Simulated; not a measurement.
# Hf2NOS MXene bilayer (like faces together) in a perpendicular field

Aim: how the Hf2NOS MXene bilayer (like faces together) screens a field along its normal, and what the field does to its bands. A positive field points along +c.

Calculated with an electronic-structure code; plane-wave DFT, PBE-D4, built-in PAW.

**1. The structure**

The cell holds 10 atoms: 2 S, 4 Hf, 2 N and 2 O. Cell: a = 3.217 Å, b = 3.217 Å, c = 59.373 Å, α = 90.0°, β = 90.0°, γ = 120.0°. Regions: layer 1: Hf2NOS MXene, 5 atoms (1 S, 2 Hf, 1 N and 1 O); layer 2: Hf2NOS MXene, 5 atoms (1 S, 2 Hf, 1 N and 1 O). Vacuum lies along c.

**2. Relaxation**

The starting cell is a guess, so the in-plane lattice and the atoms are relaxed first, with the slab cut off from its images along the normal.

Contents of input.yaml:

```yaml
crystal:
  lattice:
    - [3.2175, 0.0, 0.0]
    - [-1.60875, 2.7864367367, 0.0]
    - [0.0, 0.0, 59.373052092]
  atoms:
    - { symbol: S, position: [0.3333333333, 0.6666666667, 0.3806440667] }
    - { symbol: Hf, position: [0.6666666667, 0.3333333333, 0.4118818906], spin: 1.0 }
    - { symbol: "N", position: [0.0, 0.0, 0.4332643147] }
    - { symbol: Hf, position: [0.3333333333, 0.6666666667, 0.4546467387], spin: 1.0 }
    - { symbol: O, position: [0.6666666667, 0.3333333333, 0.4755781462] }
    - { symbol: S, position: [0.6666666667, 0.3333333333, 0.6193559333] }
    - { symbol: Hf, position: [0.0, 0.0, 0.5881181094], spin: 1.0 }
    - { symbol: "N", position: [0.3333333333, 0.6666666667, 0.5667356853] }
    - { symbol: Hf, position: [0.6666666667, 0.3333333333, 0.5453532613], spin: 1.0 }
    - { symbol: O, position: [0.0, 0.0, 0.5244218538] }
  periodic: [true, true, false]
magnetization:
  spin_polarized: true
kpoints:
  mp_grid: { grid: [12, 12, 1] }
hamiltonian:
  xc: pbe
  dispersion: d4
scf:
  occupations: { method: fermi_dirac, width: 0.05 }
  convergence: { dr2_threshold: 1.0e-09 }
relax:
  f_tol: 0.004
  max_steps: 90
  cell: {}
output:
  write_potential: true
  write_density: true
  volumetric_format: npy
```

Command:

```
> dft run input.yaml --threads 4 --pin off --max-ram 12288MiB --backend cpu --events-out ev --progress --plain --runs-dir out
```

Numbers of over 12 decimals in the logs are rounded to 6 here.

The program printed:

```text
Warning: relax.cell: scf.convergence.dr2_threshold = 1e-9 eV is looser than the 1.71134284792e-10 eV advised for a relaxation that steers and ends on the stress (1e-10 eV for each atom of the cell: 10, times the square of relax.cell.stress_2d_tol = 0.05 N/m over 24.2 Å (the atoms' height at the walk's start and 5 Å past either face), 2.068e-2 GPa, over a crystal's default 0.05). What an SCF threshold leaves in a stress goes as its square root, and in the free energy as the threshold itself, and one threshold admits the most on a small cell: [figures from the program's tests cut] Set scf.convergence.dr2_threshold to 1.71134284792e-10 eV or tighter. [rest of the remark cut]
Engine: dft, aarch64-unknown-linux-gnu
Pseudopotentials: kind: paw
Pseudopotential: S, paw, valence charge 6, recommended cutoff 420 eV (normal), S.paw
Pseudopotential: Hf, paw, valence charge 26, recommended cutoff 420 eV (normal), Hf.paw
Pseudopotential: N, paw, valence charge 5, recommended cutoff 420 eV (normal), N.paw
Pseudopotential: O, paw, valence charge 6, recommended cutoff 420 eV (normal), O.paw
Functional definition: PBE
  parameter kappa = 0.804
  parameter beta = 0.066725
  exchange = pbe_x(kappa = kappa, mu = beta*pi^2/3)
  correlation = pbe_c(beta = beta)
Crystal: 10 atoms, lattice volume = 532.301 Å³
Basis set: ecut = 420 eV, 10555 PW (Γ), exchange–correlation on 48×48×800 points (8 copies of the dense FFT grid, shifted against one another)
Bands: 86, of which v1, the nominal top of the filled ones, is band 69 counted from 1 (68 counted from 0)
Symmetry: 6 space group operations
Space group: P3m1 (ITA 156), of the structure as read, at distance tolerance 8.1e-5 Å
Magnetic group: BNS 156.49 (UNI 1279), of the structure as read, at distance tolerance 8.1e-5 Å
k-points: 19 of 144 (time reversal used)
Non-local potential: S, projectors of the file, l = 0: 2, l = 1: 2, l = 2: 2
Non-local potential: Hf, projectors of the file, l = 0: 3, l = 1: 2, l = 2: 2, l = 3: 3
Non-local potential: N, projectors of the file, l = 0: 2, l = 1: 2, l = 2: 1
Non-local potential: O, projectors of the file, l = 0: 2, l = 1: 2, l = 2: 1
PAW form: soft (Blöchl's): semilocal exchange-correlation on the pseudo side does not see the compensation charge
PAW one-centre angular grid: S, 110 points (default); XC on 64 Gauss nodes
PAW one-centre angular grid: Hf, 590 points (default); XC on 64 Gauss nodes
PAW one-centre angular grid: N, 110 points (default); XC on 64 Gauss nodes
PAW one-centre angular grid: O, 110 points (default); XC on 64 Gauss nodes
Initial density: superposition of atomic densities (neutral atoms: chi_scale 0, normalization atom)
Starting moments: Σ|m| = 4 μB on 4 of 10 sites
Initial wavefunctions: pseudopotential atomic-orbital guess
Functional: x = pbe(κ = 0.804, μ = 0.219515), c = pbe(β = 0.066725)
SCF iter   1: F=—  HF=-66614.913646 eV  |F-HF|=—  |Δ(HF+E_count)|=         —  Δρ=3.47e-2 (↑3.47e-2 ↓3.34e-2)  dr2=3.07e1  dr2_m=2.95e-1  M=1.021 μB ∫|m|=1.329 μB  β_m=0.30  ethr=3.10e-3  ⟨swp⟩=11.4  Hψ=19158  notcnv=0  defer=101
Mixer restart at iter 1: flushing history
preconditioner: auto → LDOS  [metal: Δε(μ)=0.056 eV  Ē_g=16.974 eV  σ=0.050 eV  W_gap=0.26  n_scr=40 (ndim 8)  ℏωp=18.4 eV  f_vac=0.705  D(μ)=2.36/eV (n_scr^D=16)]
spin=Collinear: LDOS preconditioning applied to the charge; magnetization (m = ρ↑ − ρ↓) channel mixes plain (no charge-response kernel on spin).
SCF iter   2: F=—  HF=-66608.244415 eV  |F-HF|=—  |Δ(HF+E_count)|=    6.67e0  Δρ=1.40e-2 (↑1.40e-2 ↓1.17e-2)  dr2=4.06e0  dr2_m=1.64e-1  M=0.821 μB ∫|m|=1.151 μB  β_m=0.37  ethr=3.10e-3  ⟨swp⟩=4.2  Hψ=8163  notcnv=0  defer=372
SCF iter   3: F=—  HF=-66607.624524 eV  |F-HF|=—  |Δ(HF+E_count)|=   6.20e-1  Δρ=7.48e-3 (↑7.48e-3 ↓5.96e-3)  dr2=8.87e-1  dr2_m=6.01e-2  M=0.591 μB ∫|m|=0.884 μB  β_m=0.59  ethr=2.94e-3  ⟨swp⟩=2.7  Hψ=5412  notcnv=0  defer=370
SCF iter   4: F=—  HF=-66607.798220 eV  |F-HF|=—  |Δ(HF+E_count)|=   1.74e-1  Δρ=2.24e-3 (↑2.12e-3 ↓2.24e-3)  dr2=7.05e-2  dr2_m=8.07e-3  M=0.296 μB ∫|m|=0.440 μB  β_m=0.67  ethr=6.43e-4  ⟨swp⟩=3.1  Hψ=6265  notcnv=0  defer=370
SCF iter   5: F=—  HF=-66607.830383 eV  |F-HF|=—  |Δ(HF+E_count)|=         —  Δρ=9.89e-4 (↑9.89e-4 ↓8.08e-4)  dr2=3.87e-3  dr2_m=3.36e-3  M=0.093 μB ∫|m|=0.175 μB  β_m=0.67  ethr=5.11e-5  ⟨swp⟩=3.8  Hψ=7711  notcnv=0  defer=370
SCF iter   6: F=—  HF=-66607.833379 eV  |F-HF|=—  |Δ(HF+E_count)|=   3.00e-3  Δρ=4.18e-4 (↑4.17e-4 ↓4.18e-4)  dr2=4.36e-4  dr2_m=7.68e-4  M=0.048 μB ∫|m|=0.092 μB  β_m=0.72  ethr=2.80e-6  ⟨swp⟩=3.5  Hψ=8247  notcnv=0  defer=370
SCF iter   7: F=—  HF=-66607.834431 eV  |F-HF|=—  |Δ(HF+E_count)|=   1.05e-3  Δρ=2.41e-4 (↑2.30e-4 ↓2.41e-4)  dr2=1.79e-4  dr2_m=2.17e-4  M=0.025 μB ∫|m|=0.049 μB  β_m=0.69  ethr=3.16e-7  ⟨swp⟩=3.7  Hψ=8382  notcnv=0  defer=370
SCF iter   8: F=—  HF=-66607.834614 eV  |F-HF|=—  |Δ(HF+E_count)|=   1.83e-4  Δρ=7.34e-5 (↑7.13e-5 ↓7.34e-5)  dr2=1.45e-5  dr2_m=2.27e-5  M=0.008 μB ∫|m|=0.016 μB  β_m=0.71  ethr=1.30e-7  ⟨swp⟩=3.4  Hψ=7659  notcnv=0  defer=370
SCF iter   9: F=—  HF=-66607.834644 eV  |F-HF|=—  |Δ(HF+E_count)|=   2.99e-5  Δρ=2.60e-5 (↑1.81e-5 ↓2.60e-5)  dr2=5.03e-6  dr2_m=1.64e-6  M=0.002 μB ∫|m|=0.004 μB  β_m=0.70  ethr=1.05e-8  ⟨swp⟩=3.7  Hψ=8567  notcnv=0  defer=370
SCF iter  10: F=—  HF=-66607.834646 eV  |F-HF|=—  |Δ(HF+E_count)|=   2.09e-6  Δρ=9.80e-6 (↑9.10e-6 ↓9.80e-6)  dr2=7.43e-7  dr2_m=3.36e-7  M=0.000 μB ∫|m|=0.001 μB  β_m=0.79  ethr=3.65e-9  ⟨swp⟩=3.0  Hψ=6524  notcnv=0  defer=370
SCF iter  11: F=—  HF=-66607.834647 eV  |F-HF|=—  |Δ(HF+E_count)|=   1.02e-6  Δρ=2.07e-6 (↑2.07e-6 ↓1.92e-6)  dr2=3.27e-8  dr2_m=1.34e-8  M=0.000 μB ∫|m|=0.000 μB  β_m=0.75  ethr=5.38e-10  ⟨swp⟩=3.9  Hψ=8124  notcnv=0  defer=370
SCF iter  12: F=—  HF=-66607.834647 eV  |F-HF|=—  |Δ(HF+E_count)|=   3.79e-8  Δρ=1.03e-6 (↑8.18e-7 ↓1.03e-6)  dr2=6.18e-9  dr2_m=2.51e-9  M=0.000 μB ∫|m|=0.000 μB  β_m=0.68  ethr=2.37e-11  ⟨swp⟩=4.0  Hψ=9180  notcnv=0  defer=370
SCF iter  13: F=—  HF=-66607.834648 eV  |F-HF|=—  |Δ(HF+E_count)|=   1.83e-8  Δρ=3.92e-7 (↑3.76e-7 ↓3.92e-7)  dr2=1.04e-9  dr2_m=5.52e-10  M=0.000 μB ∫|m|=0.000 μB  β_m=0.70  ethr=4.48e-12  ⟨swp⟩=3.5  Hψ=7879  notcnv=0  defer=370
SCF iter  14: F=—  HF=-66607.834648 eV  |F-HF|=—  |Δ(HF+E_count)|=   1.64e-8  Δρ=1.97e-7 (↑1.97e-7 ↓1.53e-7)  dr2=7.38e-11  dr2_m=1.40e-10  M=0.000 μB ∫|m|=0.000 μB  β_m=0.81  ethr=1.00e-12  ⟨swp⟩=10.2  Hψ=31408  notcnv=0
[...]
iter 1 solved again at ethr=3.70e-7 eV; its pass at ethr=3.10e-3 eV (dr2=5.10e-4 eV) is discarded
SCF iter   1: F=—  HF=-66609.749116 eV  |F-HF|=—  |Δ(HF+E_count)|=         —  Δρ=7.42e-6 (↑7.42e-6 ↓7.42e-6)  dr2=1.46e-7  dr2_m=6.64e-12  M=-0.000 μB ∫|m|=0.000 μB  β_m=0.65  ethr=3.70e-7  ⟨swp⟩=6.8  Hψ=36464  notcnv=0
eigensolver tolerance schedule: the retry pair's looser diagonalisation over-reported the residual by 3484.95 of it (diagonalisation noise at 0.71 of the residual, at the tolerance the schedule requests for it); recorded, not acted on — ethr = c·dr2/N_el stays at c = 1.0e-1
preconditioner: auto → LDOS  [metal: Δε(μ)=0.024 eV  Ē_g=17.534 eV  σ=0.050 eV  W_gap=0.12  n_scr=40 (ndim 8)  ℏωp=17.9 eV  f_vac=0.734  D(μ)=4.12/eV (n_scr^D=20)]
spin=Collinear: LDOS preconditioning applied to the charge; magnetization (m = ρ↑ − ρ↓) channel mixes plain (no charge-response kernel on spin).
SCF iter   2: F=—  HF=-66609.748848 eV  |F-HF|=—  |Δ(HF+E_count)|=   2.68e-4  Δρ=3.21e-6 (↑3.21e-6 ↓3.20e-6)  dr2=1.38e-7  dr2_m=2.27e-12  M=-0.000 μB ∫|m|=0.000 μB  β_m=0.36  ethr=1.06e-10  ⟨swp⟩=6.6  Hψ=14756  notcnv=0
SCF iter   3: F=—  HF=-66609.748839 eV  |F-HF|=—  |Δ(HF+E_count)|=   9.26e-6  Δρ=2.93e-6 (↑2.93e-6 ↓2.92e-6)  dr2=2.62e-8  dr2_m=2.28e-12  M=-0.000 μB ∫|m|=0.000 μB  β_m=0.68  ethr=9.99e-11  ⟨swp⟩=3.7  Hψ=6284  notcnv=0
SCF iter   4: F=—  HF=-66609.748892 eV  |F-HF|=—  |Δ(HF+E_count)|=   5.32e-5  Δρ=7.00e-7 (↑6.96e-7 ↓7.00e-7)  dr2=1.46e-8  dr2_m=3.39e-13  M=-0.000 μB ∫|m|=0.000 μB  β_m=0.53  ethr=1.90e-11  ⟨swp⟩=4.6  Hψ=8748  notcnv=0
SCF iter   5: F=—  HF=-66609.748894 eV  |F-HF|=—  |Δ(HF+E_count)|=   1.54e-6  Δρ=4.28e-7 (↑4.24e-7 ↓4.28e-7)  dr2=4.68e-9  dr2_m=2.41e-13  M=-0.000 μB ∫|m|=0.000 μB  β_m=0.77  ethr=1.06e-11  ⟨swp⟩=2.7  Hψ=6420  notcnv=0
SCF iter   6: F=-66609.748896 eV  HF=-66609.748896 eV  |F-HF|=1.05e-7  |Δ(HF+E_count)|=   2.00e-6  Δρ=1.12e-7 (↑1.10e-7 ↓1.12e-7)  dr2=3.97e-10  dr2_m=7.29e-14  M=-0.000 μB ∫|m|=0.000 μB  ethr=1.00e-12  ⟨swp⟩=18.0  Hψ=35722  notcnv=0
the starting moments were not kept: the SCF closed with an absolute magnetisation of 1.3e-6 μB, where they sum to 4 μB in size (4 sites). That is at most 0.1 of that sum. Measured as dr2_m measures the in/out step, that magnetisation stands 6.5e-14 eV from none, at or under the dr2_threshold of 1.0e-9 eV: it is no larger than a step whose dr2_m would equal this threshold.
SCF 16 converged in 6 iterations: F = -66609.748896 eV  dr2 = 3.97e-10
relax step  16: F+E_penalty+E_count = -66609.74889566 eV  Δ(F+E_penalty+E_count) = -4.446e-4 eV  max|allowed force component| = 1.808e-3 eV/Å  Δτ_max = 0.0000 Å  P = +0.014 N/m  Ω = 559.581 Å³  fix = [c, alpha, beta]  reactions: c +0.000 N/m  stress off target by 1.44e-2 N/m on what of the cell is left free  SCF on the basis re-selected at this cell (its energy is not comparable with the rows above)  (6 SCF iters)
basis re-selected at this cell: Δ(F+E_penalty+E_count) = -4.446e-4 eV, ΔP = +0.003 N/m vs the last step (what re-selecting the basis moved, of the pressure what is left beyond the Pulay correction that the steps carried, after the strain that the cell walked since its last selection, with what the two solves' SCF thresholds leave and, on support functions, any second-order correction that the steps lacked; it is no m [...]
WARN: The output density's exchange-correlation potential varies sharply where the density is thin. Do not read a vacuum level from v_tot or v_xc, or from such a field of the output density. On a cell that repeats whose density bears no net charge and no dipole along the vacuum's axis use v_es (v_loc + v_h of the components); under efield.dipole_correction with no amplitude use v_es + v_field, which holds any externa [...]
SCF converged after 6 iterations
Magnetization: -0.0000 μB (69.0000 up, 69.0000 down)
Absolute magnetization: 0.0000 μB (∫|ρ↑−ρ↓|, with the PAW one-centre terms)
Spin contamination: 0.0000 ħ² per cell (⟨S²⟩ above its minimum at these occupations)
Per-site moments (μB) at R_I (Å): [(-1.086647972213926e-8, 1.022300), (-9.934221488315285e-8, 0.961681), (8.245082303100411e-8, 0.944492), (-7.174370726034744e-8, 0.878570), (-1.6897470580672025e-8, 0.878570), (-4.02224877179408e-9, 1.021917), (-8.462565051091394e-8, 0.962209), (7.888737361592877e-8, 0.947319), (-5.5684290191744606e-8, 0.871654), (-1.5120403509532096e-8, 0.871654)]
Free energy (F): -66609.748896 eV
Harris-Foulkes:  -66609.748896 eV  (|F-HF|=1.05e-7)
Internal energy: -66609.717821 eV  (E = F + TS)
E sigma→0 (E₀):  -66609.733359 eV
Entropy (-TS):   -0.031074 eV (-3.107 meV/atom)
Fermi energy:    -5.398975 eV
--- Per-component energies (eV) ---
  E_band       = -3076.433591
  E_kinetic    = 2518.529643
  E_local      = -1928190.768422  (includes V_loc(G=0)·N_el)
  E_nonlocal   = -4730.710580
  E_hartree    = 961667.098426
  E_xc         = -1665.066597
  E_vxc        = -1585.006707  (∫ρ·V_xc dr)
  E_paw        = -29479.943192  (= ΣΔE_a)
  E_vpaw       = 5577.306744  (= ΣTr[D̂ρ^β])
  E_aug_tail   = 0.005068  (compensation charges beyond the density's cutoff)
  E_ewald      = 933273.317479
  E_disp       = -2.179646  (pairwise vdW)
  E_smearing   = -0.031074  (= −TS)
  E_closure    = -0.000000  (closes the sum)
  Σ components = -66609.748896   (vs F -66609.748896, Δ=0.00e0)
--- Forces (eV/Å), atoms counted from 1 ---
  atom   1  S     -0.00000000     0.00000000     0.00010367
  atom   2  Hf    -0.00000000    -0.00000000     0.00166142
  atom   3  N     -0.00000000    -0.00000000    -0.00081392
  atom   4  Hf    -0.00000000    -0.00000000    -0.00079433
  atom   5  O     -0.00000000    -0.00000000     0.00108732
  atom   6  S      0.00000000     0.00000000     0.00013703
  atom   7  Hf     0.00000000    -0.00000000    -0.00180773
  atom   8  N     -0.00000000    -0.00000000     0.00033252
  atom   9  Hf    -0.00000000    -0.00000000     0.00089434
  atom  10  O      0.00000000    -0.00000000    -0.00079986
  max |Σ_I F_I| component: 4.53e-7 eV/Å
--- 2D stress c σ (N/m, compression-positive) ---
        0.014390       0.000000      -0.000000
        0.000000       0.014390       0.000000
       -0.000000       0.000000       0.000000
  P = ½ c Tr σ = 0.0144 N/m
--- Band table (eV; the first three rows and the last of 38) ---
  k-point 0 ↑: bands = [... 65 lower, -6.5650, -6.5286, -6.5286, -4.7677, -4.7544, -4.7544, -4.7256, -4.7256, ... 13 higher]
  k-point 1 ↑: bands = [... 65 lower, -6.9145, -6.7289, -6.6882, -5.0015, -4.9602, -4.4864, -4.4557, -4.4497, ... 13 higher]
  k-point 2 ↑: bands = [... 65 lower, -7.4425, -6.9880, -6.9426, -5.4452, -5.4055, -4.0271, -3.9779, -3.9683, ... 13 higher]
  k-point 18 ↓: bands = [... 65 lower, -8.9246, -8.4720, -8.4283, -4.2229, -4.1640, -3.9639, -3.8790, -3.2773, ... 13 higher]
  the weakly bound empty levels are not read free of the cell's end (no_gap_told)
--- Relaxed structure (14 steps of the walk, 12 accepted, 2 SCFs on fresh bases) ---
  F+E_penalty+E_count = -66609.74889566 eV   max|allowed force component| = 1.808e-3 eV/Å   (the final SCF, on the basis selected at the relaxed cell)
  cell:  # Å, volume = 559.5806 Å³
    - [3.298916, 0, 0]
    - [-1.649458, 2.856945, 0]
    - [0, 0, 59.373052092]
  atoms:
    - { symbol: S, position: [0.333333, 0.666667, 0.393510] }
    - { symbol: Hf, position: [0.666667, 0.333333, 0.420217] }
    - { symbol: N, position: [8.45169772775222e-18, -2.2204460492590172e-17, 0.442861] }
    - { symbol: Hf, position: [0.333333, 0.666667, 0.464265] }
    - { symbol: O, position: [0.666667, 0.333333, 0.480321] }
    - { symbol: S, position: [0.666667, 0.333333, 0.606447] }
    - { symbol: Hf, position: [-4.058129639581083e-17, -2.2204460492581892e-17, 0.579765] }
    - { symbol: N, position: [0.333333, 0.666667, 0.557083] }
    - { symbol: Hf, position: [0.666667, 0.333333, 0.535472] }
    - { symbol: O, position: [-2.968484890623779e-17, -2.2204460492582616e-17, 0.520058] }
```

Elapsed: 20 min, on 4 threads of Arm Neoverse V1, shared host; peak memory 2.2 GiB.

Relaxation path:

```tsv
step	energy less that of the first step (eV)	largest force component (eV/Å)	volume (Å³)
1	0.0000	4.0691	532.30
2	-1.6129	1.6055	542.24
3	-1.5072	1.2723	577.62
4	-1.8167	0.2583	555.80
5	-1.8355	0.1497	557.20
6	-1.8631	0.0805	556.95
7	-1.8891	0.1487	556.85
8	-1.8899	0.1993	558.25
9	-1.8814	0.5014	559.55
10	-1.8928	0.0392	559.42
11	-1.8935	0.0158	558.83
12	-1.8936	0.0100	558.84
13	-1.8936	0.0029	558.86
14*	-1.9141	0.0051	558.86
15	-1.9138	0.0018	559.58
16*	-1.9142	0.0018	559.58
```

Relaxation steps marked * repeat the geometry before them on a plane-wave basis chosen anew for their cell, so energy and pressure can jump there. Relaxation steps 3, 9 were tried and not accepted.

Forces are held to the 6 operations that the run works with; a distortion that breaks them can't arise in this run.

```tsv
cell as run	before	after	change
a (Å)	3.217	3.299	+2.5 %
b (Å)	3.217	3.299	+2.5 %
```

The atoms that moved most (Å, along periodic axes as changes of fractional coordinates times the final cell, across vacuum about the mean position):

```tsv
atom	dx	dy	dz	length
S6	0.000	0.000	-0.766	0.766
S1	0.000	0.000	0.764	0.764
Hf9	0.000	0.000	-0.587	0.587
N8	0.000	0.000	-0.573	0.573
Hf4	0.000	0.000	0.571	0.571
N3	0.000	0.000	0.570	0.570
Hf7	0.000	0.000	-0.496	0.496
Hf2	0.000	0.000	0.495	0.495
```

Numbers from this step:

| Item | Value |
| --- | --- |
| energy at zero smearing | -66609.7334 eV |

The lattice constant a goes from 3.217 to 3.299 Å.

[end of part 1 of 4]

[Logs are printed without paths, hosts, clocks, repeated set-up lines and the standing remarks that a program may print on its own settings, such as how far it seeks lower states.]

[Hosts, paths, dates, database ids (printed as entryN), source tags and the programs' standing remarks are cut or masked in the printed files.]

[Maps of the electrostatic potential energy from the program leave out the sawtooth potential of an applied field or a dipole correction, so their vacuum need not be flat; planar profiles and work functions include it.]
